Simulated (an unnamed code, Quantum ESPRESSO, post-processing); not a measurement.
# 1T-NiSe2, layer by layer, part 6 of 9

Aim: screening, gap and ionisation potential of 1T-NiSe2 against the number of layers.

Quantum ESPRESSO 7.5; plane-wave DFT, PBEsol, GBRV ultrasoft pseudopotentials; geometry by the unnamed code with PAW datasets.

So far. Step 12 (Self-consistent run, 2 layers: field 0.1 V/Å): By band count these two levels touch or overlap: there is no gap, and they are no band edges. Step 13 (Potential by pp.x, 2 layers): The slope in the vacuum is 0.100 eV/Å for an applied 0.10 V/Å, as it should be.

### Step 14. Bands along a path, 2 layers: no field

Contents of n2.f0.bands.in:

```
&control
  prefix = 'n2.f0.bands'
  outdir = './out'
  pseudo_dir = './pseudo'
  calculation = 'bands'
  tefield = .true.
  dipfield = .true.
/
&system
  ibrav = 0
  nat = 6
  ntyp = 2
  ecutwfc = 40
  ecutrho = 200
  occupations = 'smearing'
  smearing = 'fd'
  degauss = 0.004
  edir = 3
  emaxpos = 0.97
  eopreg = 0.04
  eamp = 0.0
  nbnd = 34
/
&electrons
  conv_thr = 1e-07
  mixing_beta = 0.4
  electron_maxstep = 120
  mixing_mode = 'local-TF'
/
ATOMIC_SPECIES
  Se  78.9710  se_pbesol_v1.uspp.F.UPF
  Ni  58.6934  ni_pbesol_v1.4.uspp.F.UPF
CELL_PARAMETERS angstrom
  3.52668815107426 0.00000000000000 -0.00000000000000
  -1.76334407553713 3.05420153005588 0.00000000000000
  -0.00000000000000 0.00000000000000 24.78296806440000
ATOMIC_POSITIONS crystal
  Se  0.666666666667 0.333333333333 0.353054224979
  Ni  0.000000000000 -0.000000000000 0.403786761684
  Se  0.333333333333 0.666666666667 0.452978795583
  Se  0.666666666667 0.333333333333 0.547021216853
  Ni  -0.000000000000 0.000000000000 0.596213237529
  Se  0.333333333333 0.666666666667 0.646945763372
K_POINTS crystal_b
4
  0.0000000000 0.0000000000 0.0000000000 12
  0.5000000000 0.0000000000 0.0000000000 12
  0.3333333333 0.3333333333 0.0000000000 12
  0.0000000000 0.0000000000 0.0000000000 1
```

Command:

```bash
cp -r out/n2.f0.save out/n2.f0.bands.save
cp out/n2.f0.xml out/n2.f0.bands.xml
OMP_NUM_THREADS=1 mpirun -n 4 pw.x -nk 4 -in n2.f0.bands.in > n2.f0.bands.out
```

The log of the run:

```text
[banner, memory and clock lines left out]
Program PWSCF v.7.5 starts

          URL

     Presently no symmetry can be used with electric field

     Atomic positions and unit cell read from directory:
     ./out/n2.f0.bands.save/

     G-vector sticks info

     bravais-lattice index     =            0
     lattice parameter (alat)  =       6.6645  a.u.
     unit-cell volume          =    1801.4187 (a.u.)^3
     number of atoms/cell      =            6
     number of atomic types    =            2
     number of electrons       =        60.00
     number of Kohn-Sham states=           34
     kinetic-energy cutoff     =      40.0000  Ry
     charge density cutoff     =     200.0000  Ry
     Exchange-correlation= SLA  PW   PSX  PSC
                           (   1   4  10   8   0   0   0)

     celldm(1)=   6.664475  celldm(2)=   0.000000  celldm(3)=   0.000000
     celldm(4)=   0.000000  celldm(5)=   0.000000  celldm(6)=   0.000000

     crystal axes: (cart. coord. in units of alat)
               a(1) = (   1.000000   0.000000  -0.000000 )
               a(2) = (  -0.500000   0.866025   0.000000 )
               a(3) = (  -0.000000   0.000000   7.027264 )

     reciprocal axes: (cart. coord. in units 2 pi/alat)
               b(1) = (  1.000000  0.577350  0.000000 )
               b(2) = ( -0.000000  1.154701 -0.000000 )
               b(3) = (  0.000000  0.000000  0.142303 )

     PseudoPot. # 1 for Se read from file:
     ./pseudo/se_pbesol_v1.uspp.F.UPF
     Pseudo is Ultrasoft + core correction, Zval =  6.0
     Generated by new atomic code, or converted to UPF format
     Using radial grid of  877 points,  6 beta functions with:
                l(1) =   0
                l(2) =   0
                l(3) =   1
                l(4) =   1
                l(5) =   2
                l(6) =   2
     Q(r) pseudized with  8 coefficients,  rinner =    1.300   1.300   1.300
                                                       1.300   1.300

     PseudoPot. # 2 for Ni read from file:
     ./pseudo/ni_pbesol_v1.4.uspp.F.UPF
     Pseudo is Ultrasoft + core correction, Zval = 18.0
     Generated by new atomic code, or converted to UPF format
     Using radial grid of  865 points,  6 beta functions with:
                l(1) =   0
                l(2) =   0
                l(3) =   1
                l(4) =   1
                l(5) =   2
                l(6) =   2
     Q(r) pseudized with 10 coefficients,  rinner =    0.980   0.980   0.980
                                                       0.980   0.980

     atomic species   valence    mass     pseudopotential
     Se                6.00    78.97100     Se( 1.00)
     Ni               18.00    58.69340     Ni( 1.00)

     No symmetry found

   Cartesian axes

     site n.     atom                  positions (alat units)
         1        Se     tau(   1) = (   0.5000000   0.2886751   2.4810052  )
         2        Ni     tau(   2) = (   0.0000000   0.0000000   2.8375161  )
         3        Se     tau(   3) = (  -0.0000000   0.5773503   3.1832015  )
         4        Se     tau(   4) = (   0.5000000   0.2886751   3.8440624  )
         5        Ni     tau(   5) = (  -0.0000000   0.0000000   4.1897477  )
         6        Se     tau(   6) = (  -0.0000000   0.5773503   4.5462586  )

     number of k points=    37  Fermi-Dirac smearing, width (Ry)=  0.0040
                       cart. coord. in units 2pi/alat
        k(    1) = (   0.0000000   0.0000000   0.0000000), wk =   0.0540541
        k(    2) = (   0.0416667   0.0240563   0.0000000), wk =   0.0540541
        k(    3) = (   0.0833333   0.0481125   0.0000000), wk =   0.0540541
        k(    4) = (   0.1250000   0.0721688   0.0000000), wk =   0.0540541
        k(    5) = (   0.1666667   0.0962250   0.0000000), wk =   0.0540541
        k(    6) = (   0.2083333   0.1202813   0.0000000), wk =   0.0540541
        k(    7) = (   0.2500000   0.1443376   0.0000000), wk =   0.0540541
        k(    8) = (   0.2916667   0.1683938   0.0000000), wk =   0.0540541
        k(    9) = (   0.3333333   0.1924501   0.0000000), wk =   0.0540541
        k(   10) = (   0.3750000   0.2165064   0.0000000), wk =   0.0540541
        k(   11) = (   0.4166667   0.2405626   0.0000000), wk =   0.0540541
        k(   12) = (   0.4583333   0.2646189   0.0000000), wk =   0.0540541
        k(   13) = (   0.5000000   0.2886751   0.0000000), wk =   0.0540541
        k(   14) = (   0.4861111   0.3127314   0.0000000), wk =   0.0540541
        k(   15) = (   0.4722222   0.3367877   0.0000000), wk =   0.0540541
        k(   16) = (   0.4583333   0.3608439   0.0000000), wk =   0.0540541
        k(   17) = (   0.4444444   0.3849002   0.0000000), wk =   0.0540541
        k(   18) = (   0.4305556   0.4089564   0.0000000), wk =   0.0540541
        k(   19) = (   0.4166667   0.4330127   0.0000000), wk =   0.0540541
        k(   20) = (   0.4027778   0.4570690   0.0000000), wk =   0.0540541
        k(   21) = (   0.3888889   0.4811252   0.0000000), wk =   0.0540541
        k(   22) = (   0.3750000   0.5051815   0.0000000), wk =   0.0540541
        k(   23) = (   0.3611111   0.5292377   0.0000000), wk =   0.0540541
        k(   24) = (   0.3472222   0.5532940   0.0000000), wk =   0.0540541
        k(   25) = (   0.3333333   0.5773503   0.0000000), wk =   0.0540541
        k(   26) = (   0.3055556   0.5292377   0.0000000), wk =   0.0540541
        k(   27) = (   0.2777778   0.4811252   0.0000000), wk =   0.0540541
        k(   28) = (   0.2500000   0.4330127   0.0000000), wk =   0.0540541
        k(   29) = (   0.2222222   0.3849002   0.0000000), wk =   0.0540541
        k(   30) = (   0.1944444   0.3367877   0.0000000), wk =   0.0540541
        k(   31) = (   0.1666667   0.2886751   0.0000000), wk =   0.0540541
        k(   32) = (   0.1388889   0.2405626   0.0000000), wk =   0.0540541
        k(   33) = (   0.1111111   0.1924501   0.0000000), wk =   0.0540541
        k(   34) = (   0.0833333   0.1443376   0.0000000), wk =   0.0540541
        k(   35) = (   0.0555556   0.0962250   0.0000000), wk =   0.0540541
        k(   36) = (   0.0277778   0.0481125   0.0000000), wk =   0.0540541
        k(   37) = (   0.0000000   0.0000000   0.0000000), wk =   0.0540541

     Dense  grid:    85681 G-vectors     FFT dimensions: (  30,  30, 216)

     Smooth grid:    61623 G-vectors     FFT dimensions: (  27,  27, 192)

     Check: negative core charge=   -0.000003

     The potential is recalculated from file :
     ./out/n2.f0.bands.save/charge-density

     negative rho (up, down):  1.370E-03 0.000E+00

     Adding external electric field

     Computed dipole along edir(3) :
        Dipole                0.0002 Ry au,          0.0004 Debye
[...]
-102.8150-102.8141 -63.3717 -63.3708 -63.3700 -63.3692 -63.3325 -63.3316
   -12.6931 -12.2957 -11.9657 -11.9479  -5.7220  -5.5676  -4.6486  -3.7441
    -3.2612  -2.9324  -2.8222  -2.8181  -2.4370  -2.0912  -1.8450  -1.4660
    -1.3635  -1.3409  -1.2444  -1.0016  -0.8662  -0.4218   1.2096   1.7602
     1.7619   2.2990

          k = 0.4306 0.4090 0.0000 (  7696 PWs)   bands (ev):

  -102.8150-102.8141 -63.3716 -63.3708 -63.3701 -63.3693 -63.3325 -63.3316
   -12.6581 -12.2807 -11.9505 -11.9388  -5.6485  -5.5227  -4.6434  -3.7834
    -3.3737  -3.1072  -2.8684  -2.7862  -2.4917  -2.1785  -1.8248  -1.5311
    -1.3730  -1.3533  -1.2012  -0.9801  -0.8182  -0.4494   1.1714   1.5531
     1.7687   2.3055

          k = 0.4167 0.4330 0.0000 (  7678 PWs)   bands (ev):

  -102.8150-102.8141 -63.3715 -63.3707 -63.3702 -63.3694 -63.3324 -63.3316
   -12.6165 -12.2649 -11.9343 -11.9296  -5.5596  -5.4711  -4.6449  -3.8291
    -3.5264  -3.3264  -2.8980  -2.7413  -2.5034  -2.2245  -1.8051  -1.6207
    -1.3830  -1.3694  -1.1505  -0.9723  -0.7858  -0.4858   1.1436   1.3370
     1.7859   2.3146

          k = 0.4028 0.4571 0.0000 (  7696 PWs)   bands (ev):

  -102.8150-102.8141 -63.3715 -63.3706 -63.3704 -63.3696 -63.3325 -63.3316
   -12.5693 -12.2503 -11.9213 -11.9183  -5.4559  -5.4155  -4.6582  -3.8861
    -3.6864  -3.5584  -2.9030  -2.6907  -2.4956  -2.2423  -1.7928  -1.7339
    -1.3925  -1.3879  -1.0958  -0.9723  -0.7671  -0.5220   1.1143   1.1394
     1.8164   2.3144

          k = 0.3889 0.4811 0.0000 (  7694 PWs)   bands (ev):

  -102.8150-102.8141 -63.3714 -63.3706 -63.3705 -63.3697 -63.3325 -63.3316
   -12.5174 -12.2392 -11.9139 -11.9042  -5.3597  -5.3384  -4.6876  -3.9785
    -3.8241  -3.7577  -2.8904  -2.6364  -2.4803  -2.2430  -1.8617  -1.7921
    -1.4070  -1.3999  -1.0407  -0.9736  -0.7601  -0.5549   0.9782   1.0749
     1.8619   2.3010

          k = 0.3750 0.5052 0.0000 (  7696 PWs)   bands (ev):

  -102.8150-102.8141 -63.3713 -63.3707 -63.3705 -63.3698 -63.3325 -63.3316
   -12.4622 -12.2348 -11.9076 -11.8934  -5.3094  -5.2085  -4.7318  -4.1469
    -3.9233  -3.8688  -2.8667  -2.5819  -2.4645  -2.2338  -1.9903  -1.8045
    -1.4251  -1.4049  -0.9905  -0.9723  -0.7606  -0.5865   0.8654   1.0231
     1.9202   2.2734

          k = 0.3611 0.5292 0.0000 (  7702 PWs)   bands (ev):

  -102.8150-102.8141 -63.3712 -63.3708 -63.3704 -63.3699 -63.3325 -63.3316
   -12.4055 -12.2410 -11.9020 -11.8872  -5.2716  -5.0693  -4.7805  -4.3449
    -3.9808  -3.9260  -2.8387  -2.5313  -2.4536  -2.2194  -2.1017  -1.8277
    -1.4409  -1.4077  -0.9669  -0.9533  -0.7594  -0.6207   0.8067   0.9623
     1.9865   2.2327

          k = 0.3472 0.5533 0.0000 (  7695 PWs)   bands (ev):

  -102.8150-102.8141 -63.3711 -63.3709 -63.3703 -63.3701 -63.3325 -63.3316
   -12.3498 -12.2614 -11.8964 -11.8864  -5.2521  -4.9296  -4.8188  -4.5217
    -4.0018  -3.9648  -2.8155  -2.4900  -2.4525  -2.2058  -2.1767  -1.8529
    -1.4520  -1.4089  -0.9567  -0.9378  -0.7429  -0.6602   0.8003   0.8985
     2.0553   2.1808

          k = 0.3333 0.5774 0.0000 (  7701 PWs)   bands (ev):

  -102.8150-102.8141 -63.3711 -63.3710 -63.3702 -63.3702 -63.3325 -63.3316
   -12.2992 -12.2987 -11.8911 -11.8899  -5.2481  -4.8400  -4.8399  -4.6150
    -3.9930  -3.9924  -2.8067  -2.4637  -2.4636  -2.2013  -2.2009  -1.8648
    -1.4562  -1.4097  -0.9437  -0.9435  -0.7056  -0.7052   0.8380   0.8384
     2.1209   2.1211

          k = 0.3056 0.5292 0.0000 (  7683 PWs)   bands (ev):

  -102.8149-102.8141 -63.3712 -63.3708 -63.3703 -63.3699 -63.3325 -63.3316
   -12.4297 -12.2387 -11.8975 -11.8820  -5.2339  -4.9797  -4.8564  -4.3863
    -4.0031  -3.9021  -2.8271  -2.5280  -2.4705  -2.2284  -2.1029  -1.8094
    -1.4356  -1.4042  -0.9831  -0.9393  -0.7797  -0.5838   0.7498   1.0013
     1.9973   2.2225

          k = 0.2778 0.4811 0.0000 (  7699 PWs)   bands (ev):

  -102.8150-102.8141 -63.3713 -63.3705 -63.3705 -63.3697 -63.3325 -63.3317
   -12.6291 -12.2881 -11.8881 -11.8626  -5.1453  -5.0602  -4.8616  -4.1983
    -3.8453  -3.7450  -2.8357  -2.6634  -2.5342  -2.2624  -1.8778  -1.6886
    -1.3735  -1.3726  -1.0302  -1.0286  -0.7439  -0.4181   0.7239   1.1929
     1.9213   2.2533

          k = 0.2500 0.4330 0.0000 (  7681 PWs)   bands (ev):

  -102.8150-102.8141 -63.3713 -63.3704 -63.3703 -63.3695 -63.3325 -63.3317
   -12.8803 -12.4428 -11.9195 -11.7960  -5.0196  -5.0049  -4.7735  -4.1362
    -3.5674  -3.5392  -2.9091  -2.7461  -2.5817  -2.2950  -1.5946  -1.5635
    -1.3056  -1.2992  -1.1022  -1.0479  -0.6453  -0.2219   0.7681   1.3016
     1.9796   2.1872

          k = 0.2222 0.3849 0.0000 (  7697 PWs)   bands (ev):

  -102.8150-102.8141 -63.3712 -63.3704 -63.3701 -63.3693 -63.3326 -63.3317
   -13.1617 -12.6579 -11.9800 -11.7365  -4.9547  -4.8359  -4.4837  -4.0543
    -3.4121  -3.2683  -3.1336  -2.6530  -2.5780  -2.3258  -1.4327  -1.3464
    -1.2749  -1.2461  -1.0263  -0.9396  -0.5178  -0.0157   0.8830   1.3249
     2.0213   2.1584

          k = 0.1944 0.3368 0.0000 (  7687 PWs)   bands (ev):

  -102.8150-102.8142 -63.3709 -63.3701 -63.3699 -63.3691 -63.3326 -63.3318
   -13.4522 -12.9013 -12.0665 -11.7004  -4.8933  -4.6031  -4.1060  -3.9001
    -3.3435  -3.2742  -3.1063  -2.5423  -2.5125  -2.3262  -1.3543  -1.3012
    -1.2354  -0.9727  -0.8411  -0.7091  -0.3700   0.1845   1.0618   1.3600
     1.7842   2.3447

          k = 0.1667 0.2887 0.0000 (  7699 PWs)   bands (ev):

  -102.8150-102.8142 -63.3707 -63.3698 -63.3698 -63.3689 -63.3327 -63.3318
   -13.7335 -13.1494 -12.1709 -11.6905  -4.8336  -4.3700  -3.8845  -3.6562
    -3.2629  -3.1921  -3.0584  -2.5230  -2.3451  -2.2451  -1.3555  -1.3014
    -0.9764  -0.7883  -0.5343  -0.4557  -0.2070   0.3932   1.2449   1.4542
     1.5681   2.4684

          k = 0.1389 0.2406 0.0000 (  7697 PWs)   bands (ev):

  -102.8150-102.8142 -63.3703 -63.3696 -63.3695 -63.3688 -63.3327 -63.3319
   -13.9910 -13.3842 -12.2823 -11.7023  -4.8220  -4.1708  -3.8660  -3.3907
    -3.2384  -3.0847  -2.7526  -2.4612  -2.1629  -2.1005  -1.3254  -1.2832
    -0.6558  -0.6395  -0.2626  -0.2487   0.0037   0.6539   1.1739   1.6069
     1.6737   2.5048

          k = 0.1111 0.1925 0.0000 (  7709 PWs)   bands (ev):

  -102.8151-102.8142 -63.3700 -63.3695 -63.3691 -63.3687 -63.3328 -63.3320
   -14.2140 -13.5917 -12.3898 -11.7281  -4.8859  -4.0016  -3.7916  -3.2609
    -3.2505  -3.1480  -2.2591  -2.2374  -1.9810  -1.9432  -1.2532  -1.2258
    -0.5281  -0.2937  -0.1409  -0.1030   0.2778   0.9594   1.1267   1.7974
     1.9175   2.4602

          k = 0.0833 0.1443 0.0000 (  7727 PWs)   bands (ev):

  -102.8151-102.8142 -63.3697 -63.3694 -63.3689 -63.3686 -63.3328 -63.3320
   -14.3944 -13.7620 -12.4836 -11.7592  -4.9901  -3.8577  -3.6455  -3.2960
    -3.2387  -3.2242  -1.9355  -1.9118  -1.8116  -1.8029  -1.1352  -1.0926
    -0.4122  -0.1389  -0.0969   0.2420   0.4433   1.2591   1.3787   1.9706
     2.1249   2.3820

          k = 0.0556 0.0962 0.0000 (  7741 PWs)   bands (ev):

  -102.8151-102.8143 -63.3695 -63.3693 -63.3687 -63.3685 -63.3329 -63.3320
   -14.5269 -13.8882 -12.5561 -11.7875  -5.0881  -3.7428  -3.4826  -3.3294
    -3.2962  -3.2653  -1.7423  -1.7368  -1.6964  -1.6864  -1.0455  -0.8903
    -0.4533   0.0200   0.1627   0.5396   0.5856   1.5400   1.7966   1.9760
     2.2640   2.4073

          k = 0.0278 0.0481 0.0000 (  7745 PWs)   bands (ev):

  -102.8151-102.8143 -63.3694 -63.3693 -63.3685 -63.3685 -63.3329 -63.3321
   -14.6077 -13.9656 -12.6017 -11.8070  -5.1542  -3.6657  -3.3658  -3.3464
    -3.3415  -3.2916  -1.6555  -1.6498  -1.6349  -1.6294  -1.0354  -0.7501
    -0.5256   0.2889   0.4114   0.6975   0.7803   1.6206   2.0172   2.0972
     2.3952   2.4893

          k = 0.0000 0.0000 0.0000 (  7727 PWs)   bands (ev):

  -102.8151-102.8143 -63.3693 -63.3693 -63.3684 -63.3684 -63.3328 -63.3320
   -14.6348 -13.9917 -12.6172 -11.8140  -5.1772  -3.6377  -3.3649  -3.3649
    -3.3018  -3.3018  -1.6263  -1.6263  -1.6143  -1.6143  -1.0464  -0.7111
    -0.5493   0.4645   0.4645   0.8254   0.8254   1.5304   2.1468   2.1468
     2.5074   2.5074

     XML data file, pseudopotentials, collected wavefunctions

[key lines of the parts left out:]
Dipole field          0.0000 Ry au,
```

Hardware: 4 MPI ranks of Arm Neoverse V1, shared host.

Read from the output:

| Quantity | Value |
| --- | --- |
| dipole along the normal | 8.33e-5 e·Å |
| valence top, on the run's zero | 1.621 eV |
| conduction bottom, on the run's zero | 0.7239 eV |

Band numbers count within the set of bands kept for display. Electronic bands along the path, in eV, zero at the Fermi level; # counts the bands kept:

| point | #15 | #16 | #17 | #18 | #19 | #20 | #21 | #22 |
| --- | --- | --- | --- | --- | --- | --- | --- | --- |
| Γ | -0.33 | 0.03 | 0.03 | 0.73 | 1.35 | 1.35 | 1.71 | 1.71 |
| halfway | -1.19 | -1.18 | -0.80 | -0.26 | -0.06 | 1.05 | 1.32 | 1.69 |
| M | -2.13 | -1.97 | -1.95 | -1.23 | 0.61 | 0.95 | 1.20 | 1.73 |
| halfway | -1.95 | -1.77 | -1.58 | -1.28 | 0.35 | 0.54 | 0.99 | 1.52 |
| K | -1.74 | -1.74 | -1.50 | -1.50 | 0.04 | 0.04 | 1.32 | 1.32 |
| halfway | -1.33 | -1.25 | -1.00 | -0.40 | 0.45 | 0.66 | 0.77 | 1.67 |
| Γ | -0.33 | 0.03 | 0.03 | 0.73 | 1.35 | 1.35 | 1.71 | 1.71 |

By band count these two levels touch or overlap: there is no gap, and they are no band edges.

### Step 15. Polarisability from the dipole between 0 and 0.1 V/A, 2 layers

Numbers from this step:

```
polarisability a cell      : 8.275 Å³
sheet polarisability 4πα/A : 9.654 Å
```

The change of the potential energy, second field less first by z:

z (Å), change of the potential energy, second field less first (eV) and a bar from the least value:
```
        0     -0.377 ######
        1     -0.656 
        2     -0.556 ##
        3     -0.456 #####
        4     -0.356 #######
        5     -0.256 #########
        6     -0.157 ###########
        7     -0.067 #############
        8     -0.013 ###############
        9     -0.003 ###############
       10     -0.003 ###############
       11     -0.002 ###############
       12     -0.001 ###############
       13      0.001 ###############
       14      0.002 ###############
       15      0.002 ###############
       16      0.003 ###############
       17      0.020 ###############
       18      0.086 #################
       19      0.180 ###################
       20      0.279 #####################
       21      0.379 ########################
       22      0.479 ##########################
       23      0.579 ############################
       24      0.664 ##############################
```

(Part 6 of 9 ends here.)

[Logs are printed without paths, hosts, clocks, repeated set-up lines and the standing remarks that a program may print on its own settings, such as how far it seeks lower states.]

[Hosts, paths, dates, database ids (printed as entryN), source tags and the programs' standing remarks are cut or masked in the printed files.]

[Maps of the electrostatic potential energy from the unnamed code leave out the sawtooth potential of an applied field or a dipole correction, so their vacuum need not be flat; planar profiles and work functions include it.]
